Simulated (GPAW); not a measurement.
# Calculated records

```
! title: Screening of a field by WSi2N4 monolayer
! method: GPAW, PAW setups; slab in vacuum (and 2 further levels or steps)
! program: GPAW 26.7.0
! settings of one run: mode pw, cutoff 500 eV, PBE, k mesh (12, 12), fermi-dirac smearing, smearing width 0.05 eV, nbands 200, dipole on, probe 5.8 Å, vac 8 Å
! cost: 9 runs, 37 min in all on 1 thread of Arm Neoverse V2, shared host (the runs of this entry)
! notes: The layer’s cell and atoms come from the relaxation; spin-orbit coupling and temperature are left out.
! work function, both faces (Fermi level placed in the gap by the smearing): 4.35 eV
! ionisation energy from the upper face (highest filled level on the mesh): 5.45 eV
! electron affinity from the upper face (lowest empty Kohn-Sham level on the mesh): 3.00 eV
! dipole along the normal: 7.4e-5 e Å, near the numerical noise
! induced dipole per field: 0.315 e Å per V/Å
! out-of-plane polarisability per area, α/(ε0 A): 7.93 Å
CELL_PARAMETERS angstrom
2.87934 0.00000 0.00000
-1.43967 2.49357 0.00000
0.00000 0.00000 23.15120
ATOMIC_POSITIONS crystal
N 0.00000 0.00000 0.34555
Si 0.33333 0.66667 0.36884
N 0.33333 0.66667 0.44499
W 0.00000 0.00000 0.50000
N 0.33333 0.66667 0.55501
Si 0.33333 0.66667 0.63116
N 0.00000 0.00000 0.65445
```

[Logs are printed without paths, hosts, clocks, repeated set-up lines and the standing remarks that a program may print on its own settings, such as how far it seeks lower states.]

[Hosts, paths, dates, database ids (printed as entryN), source tags and the programs' standing remarks are cut or masked in the printed files.]
